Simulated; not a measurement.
## 1T-MgBr2 bilayer, AA: dipole of the cell against applied field, fitted and tested on a withheld row

System: 1T-MgBr2 bilayer, AA, 4 Br and 2 Mg in the cell. Cell as run: a = 3.822, b = 3.822, c = 27.323 Å, angles 90.0, 90.0, 120.0°, 6 atoms. From the study “1T-MgBr2 bilayer (AA) in a perpendicular field”.

Method: plane-wave DFT, PBE-D3(BJ), built-in PAW; response to a field along the normal, atoms held. The program's warnings: xc potential rough in thin density. Semilocal functionals give gaps that are too small, and excitons are not included. Spin-orbit coupling is left out.

The table, with one value held back:

```csv
applied field (V/Å),dipole of the cell (e·Å)
-0.1,-0.0610
0,0.0000
0.1,0.0610
0.2,?
0.3,0.1830
```

**Question.** Fit the rows given and predict the dipole of the cell at applied field = 0.2 V/Å.

**Law.** In a weak field the induced dipole is proportional to the field, so the points should lie on a straight line whose intercept is the permanent dipole. In symbols, p = c0 + c1 F, with dipole of the cell in e·Å.

**Fit.** Least squares on 4 rows: the means are 0.075 for F and 0.04575 for the value; the sums about the means are Sxx = 0.0875 and Sxy = 0.053375. So c1 = Sxy/Sxx = 0.61 and c0 = 0.04575 − c1 × 0.075 = 0.

```csv
applied field (V/Å),computed,fit,computed − fit
-0.1,-0.0610,-0.06100,0.00000
0,0.0000,0.00000,0.00000
0.1,0.0610,0.06100,0.00000
0.3,0.1830,0.18300,0.00000
```

The slope, 0.61 e Å²/V, is the response of the cell; times 14.40 eV Å it is a polarisability volume α of 8.78 Å³. Over the cell's area of 12.65 Å², 4πα/A = 8.73 Å, which in a slab model is d (1 − 1/ε).

**Prediction.** At applied field = 0.2 V/Å the law predicts 0.12200 e·Å. The computed value is 0.1220 e·Å, within one unit of its last digit of the prediction. The row lies between fitted rows, so this is an interpolation. The miss is of the size of the rounding of the printed values.

Measured cost of this study's runs, whether or not they are used above (PBE-D3(BJ), MgBr2, 6 atoms, k-mesh 12×12×1, cutoff 420 eV), all on 4 threads of Intel Xeon at 2.50GHz (Skylake/Cascade Lake), shared host:

| run | runs | wall time |
| --- | --- | --- |
| SCF, bands and DOS | 1 | 21 s |
| SCF and bands | 4 | 22 to 24 s each |

[Logs are printed without paths, hosts, clocks, repeated set-up lines and the standing remarks that a program may print on its own settings, such as how far it seeks lower states.]

[Hosts, paths, dates, database ids (printed as entryN), source tags and the programs' standing remarks are cut or masked in the printed files.]

[Maps of the electrostatic potential energy from the program leave out the sawtooth potential of an applied field or a dipole correction, so their vacuum need not be flat; planar profiles and work functions include it.]
